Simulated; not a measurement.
Records of electronic-structure calculations.

```xyz
6
Lattice="3.667 0.000 0.000 -1.834 3.176 0.000 0.000 0.000 46.306" Properties=species:S:1:pos:R:3 subject="The 1T-IrSe2 bilayer (AA) between two gates" method="plane-wave DFT, PBE-D3(BJ), built-in PAW (and 2 further levels or steps)" program="unnamed code" settings_of_one_run="cutoff 420 eV, 24×24×1 k-mesh, Fermi-Dirac occupations, smearing width 0.02585 eV, 2 layers, stack 1T-IrSe2 bilayer (AA), gates two, opposite, displacement field 0, PAW set soft 2, distance from the layer to a gate 6 Å" cost="9 runs, 32 min in all on 4 threads of Arm Neoverse V1, shared host (the runs of this entry)" notes="The program’s warnings: xc potential rough in thin density. The first relaxation ran with spin and lost its moment, and the later runs have none; other magnetic states were not tried. Spin-orbit coupling is left out, which matters for the bands of elements this heavy." gap_with_uncharged_gates="none" electrostatic_distance_between_the_gates="9.64 Å" geometric_distance_between_the_gates="19.6 Å" gap_at_3p62_v_nm="none"
Se    1.834    1.059   19.350
Ir    0.000    0.000   20.658
Se    0.000    2.117   21.986
Se    1.834    1.059   24.320
Ir    0.000    0.000   25.648
Se    0.000    2.117   26.956
```

[Logs are printed without paths, hosts, clocks, repeated set-up lines and the standing remarks that a program may print on its own settings, such as how far it seeks lower states.]

[Hosts, paths, dates, database ids (printed as entryN), source tags and the programs' standing remarks are cut or masked in the printed files.]

[Maps of the electrostatic potential energy from the program leave out the sawtooth potential of an applied field or a dipole correction, so their vacuum need not be flat; planar profiles and work functions include it.]
